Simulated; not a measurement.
Entries from a set of simulations; values are calculated unless marked as measured.

```cif
data_liti
_symmetry_space_group_name_H-M 'Pm-3m'
_symmetry_Int_Tables_number 221
_cell_length_a 3.0889
_cell_length_b 3.0889
_cell_length_c 3.0889
_cell_angle_alpha 90.000
_cell_angle_beta 90.000
_cell_angle_gamma 90.000
_cell_volume 29.47
loop_
_atom_site_label
_atom_site_type_symbol
_atom_site_symmetry_multiplicity
_atom_site_Wyckoff_symbol
_atom_site_fract_x
_atom_site_fract_y
_atom_site_fract_z
_atom_site_occupancy
Li1 Li 1 a 0.00000 0.00000 0.00000 1
Ti1 Ti 1 b 0.50000 0.50000 0.50000 1
_calc_subject 'Is LiTi in the B2 ordering a stable metal?'
_calc_method 'DFT LDA, scalar-relativistic, plane waves, PAW'
_calc_program 'unnamed code'
_calc_settings_of_one_run 'cutoff 420 eV, 8×8×8 k-mesh, Methfessel-Paxton occupations, smearing width 0.2 eV, 2×2×2 q-mesh'
_calc_cost '6 runs, 26 s in all on 4 threads of Arm Neoverse V2, shared host (the runs of this entry)'
_calc_notes 'The structure was built from a prototype and need not be the compound’s stable phase. The program’s warnings: vibrations at or below zero. The structure is a hand-built model. The structure was built by hand as an ordered model, and its stability against other phases was not tested.'
_calc_phonon_run_of_the_rows_without_a_label_of_their_own 'LDA, q 2×2×2, k 8×8×8'
_calc_softest_mode_on_the_q_mesh '75.3 cm⁻¹ at q = (0, 0.5, 0.5)'
_calc_highest_frequency_solved_or_plainly_interpolated '437 cm⁻¹'
```

[Logs are printed without paths, hosts, clocks, repeated set-up lines and the standing remarks that a program may print on its own settings, such as how far it seeks lower states.]

[Hosts, paths, dates, database ids (printed as entryN), source tags and the programs' standing remarks are cut or masked in the printed files.]
